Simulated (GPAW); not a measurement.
# 1T-CrTe2 monolayer: simulated STM images, part 2 of 2

What would a tunnelling microscope show on 1T-CrTe2 monolayer?

GPAW 26.7.0; GPAW, PAW setups; layer in a repeated cell with vacuum, relaxation of atoms and in-plane cell (the session's first sound run).

So far. Step 2 (Relaxation): The relaxation lowered the energy of the cell by 0.0525 eV (energies extrapolated to zero smearing; the optimiser's log prints free energies). The largest force left on a free atom is 0.0051 eV/Å.

## (3) Plane waves, PBE (continued)

Tip height over the top atom over a1 and a2. Sample bias 0.5 V, constant current at the mean current 4.0 Å over the top atom.

Ten even steps from '_' (3.968 Å) to '@' (4.020 Å):
```
..::::--++++++##@@@@##++++++--::::..
::::::++**++++%%@@%%++++**++::::::..
..--++########@@@@########++--..____
--++**##%%%%@@@@@@%%%%##**++--..__..
++++++##%%@@@@@@@@%%##++++++==::::==
**++++##@@@@@@@@@@##++++**++++==++++
####%%@@@@@@@@@@@@%%######**++++**##
%%@@@@@@@@@@@@@@@@@@%%%%####**####%%
%%@@%%##%%%%##%%@@%%####%%%%%%%%####
%%##++##%%##++##%%##**##%%%%%%##**##
##++++####++++##%%################%%
**++**##**++**####%%%%##**##%%%%####
++++++++++++++**##%%%%####%%%%##**++
----::----==++++**%%%%##%%%%**++++==
..::::....::==++##%%####%%##++==::..
::::::____::++**####**####**++::____
......__..==++##%%####%%##++==..__..
__..::..--++**##%%%%%%##**++--..::..
```
Columns: a1 from 0 to 0.944; rows upwards: a2 from 0 to 0.944.

Local density of states summed over the bias window over a1 and a2. Sample bias 0.5 V, constant height 4.0 Å over the top atom.

Values in units of 1e-6 arbitrary, 12 rows by 16 columns, each cell a mean:
```
2.7 2.8 2.8 2.8 2.9 2.9 2.9 3.0 3.0 2.9 2.9 2.9 2.8 2.8 2.8 2.7
2.7 2.8 2.8 2.9 2.9 2.9 2.9 3.0 2.9 2.9 2.9 2.9 2.8 2.8 2.7 2.7
2.8 2.9 2.9 2.9 3.0 3.0 3.0 3.0 3.0 2.9 2.9 2.9 2.8 2.8 2.7 2.7
2.9 2.9 2.9 2.9 3.0 3.0 3.0 3.0 2.9 2.9 2.9 2.9 2.8 2.8 2.8 2.8
2.9 2.9 3.0 3.0 3.0 3.0 3.0 3.0 2.9 2.9 2.9 2.9 2.9 2.9 2.9 2.9
3.0 3.0 2.9 2.9 3.0 2.9 2.9 3.0 3.0 2.9 2.9 2.9 2.9 2.9 2.9 2.9
2.9 2.9 2.9 2.9 2.9 2.9 2.9 2.9 2.9 2.9 2.9 2.9 2.9 2.9 2.9 2.9
2.9 2.9 2.9 2.9 2.9 2.9 2.9 2.9 2.9 2.9 2.9 2.9 2.9 2.9 2.9 2.9
2.8 2.8 2.8 2.8 2.8 2.8 2.9 2.9 2.9 2.9 2.9 2.9 2.9 2.9 2.9 2.8
2.8 2.8 2.8 2.7 2.8 2.8 2.8 2.9 2.9 2.9 2.9 2.9 2.9 2.8 2.8 2.7
2.7 2.7 2.7 2.7 2.7 2.8 2.9 2.9 2.9 2.9 2.9 2.9 2.8 2.8 2.7 2.7
2.7 2.7 2.7 2.7 2.8 2.9 2.9 2.9 2.9 2.9 2.9 2.9 2.8 2.7 2.7 2.7
```
Columns: a1 from 0 to 0.944; rows upwards: a2 from 0 to 0.944.

The potential is flat to 5.5e-5 eV/Å where it is read, so the vacuum is wide enough.

## (4) A changed run

One more run, with changed settings.

run.py reads:

```python
import json
import numpy as np
from ase import Atoms
from gpaw import GPAW, PW

slab = Atoms(
    ['Te', 'Cr', 'Te'],
    positions=[
        [1.83982, 1.06222, 8.00000],
        [-0.00000, -0.00000, 9.66854],
        [-0.00000, 2.12444, 11.33708]],
    cell=[[3.67964, 0.0, 0.0], [-1.83982, 3.18666, 0.0], [0.0, 0.0, 19.3371]],
    pbc=[True, True, True],
    magmoms=[0.0, 3.0, 0.0])

slab.calc = GPAW(mode=PW(400), xc='PBE', kpts={'size': (9, 9, 1), 'gamma': True},
                 occupations={'name': 'fermi-dirac', 'width': 0.05}, nbands='160%',
                 convergence={'density': 1e-05}, maxiter=75,
                 poissonsolver={'dipolelayer': 'xy'},
                 symmetry={'tolerance': 1e-3}, txt='slab.txt')
result = {}
energy = slab.get_potential_energy()
fermi = slab.calc.get_fermi_level()
v = slab.calc.get_electrostatic_potential().mean((0, 1)) - fermi
n = slab.calc.get_pseudo_density().mean((0, 1))
L = slab.cell[2, 2]
z = np.arange(len(v)) * L / len(v)
low, high = slab.positions[:, 2].min(), slab.positions[:, 2].max()
below, above = np.interp([low - 5.8, high + 5.8], z, v)
slopes = [np.interp(x, z, np.gradient(v, z)) for x in (low - 5.8, high + 5.8)]
eps = np.array([[slab.calc.get_eigenvalues(k, s) for k in range(len(slab.calc.get_ibz_k_points()))]
                for s in range(slab.calc.get_number_of_spins())]) - fermi
top, bottom = eps[eps < 0].max(), eps[eps > 0].min()
dipole = slab.get_dipole_moment()[2]
print(f'energy {energy:.4f} eV, Fermi level {fermi:.4f} eV, dipole {dipole:.5f} e A')
print(f'potential 5.8 A off the faces, from the Fermi level: lower {below:.4f} eV, upper {above:.4f} eV')
print(f'slope of the potential there: lower {slopes[0]:.5f}, upper {slopes[1]:.5f} eV/A')
print(f'nearest levels on the mesh: {top:.4f} and {bottom:.4f} eV')
print('magnetic moment', round(slab.get_magnetic_moment(), 3))
result.update(energy=energy, fermi=fermi, dipole=dipole, below=below, above=above, slopes=slopes, edges=[top, bottom],
              z=z.tolist(), v=v.tolist(), n=n.tolist(), positions=slab.positions.tolist(),
              forces=slab.get_forces(apply_constraint=False).tolist(), moments=slab.get_magnetic_moments().tolist())
json.dump(result, open('result.json', 'w'))
```

Run with:

```console
OMP_NUM_THREADS=1 OPENBLAS_NUM_THREADS=1 python run.py
```

Elapsed: 0.75 s, on 1 thread of Arm Neoverse V2, shared host; peak memory 0.14 GiB.

The input was rejected at the start.

The fault put into the input: a dipole layer in a cell that repeats along the normal (pbc_z = true).

## (5) What came out

```yaml
work_function_both_faces: 5.13 eV
dipole_along_the_normal: -6.6e-4 e Å, near the numerical noise
corrugation_at_minus_0p5_v: 0.230 Å
corrugation_at_0p5_v: 0.0522 Å
```

**Reading.** The corrugation at constant current is largest at -0.5 V, where the tip height varies by 0.23 Å over the cell. Negative sample bias images filled states, positive bias empty ones. The images are of Tersoff-Hamann type: an s-wave tip, no tip-sample forces, heights closer than in a microscope. The small printed dipole stands for a step of 10 meV from the lower to the upper face, and the probes find 3.4 meV; values this small are near the numerical noise of both. One magnetic start was tried; another order may lie lower. The layer's cell and atoms come from the relaxation; spin-orbit coupling and temperature are left out.

[Logs are printed without paths, hosts, clocks, repeated set-up lines and the standing remarks that a program may print on its own settings, such as how far it seeks lower states.]

[Hosts, paths, dates, database ids (printed as entryN), source tags and the programs' standing remarks are cut or masked in the printed files.]
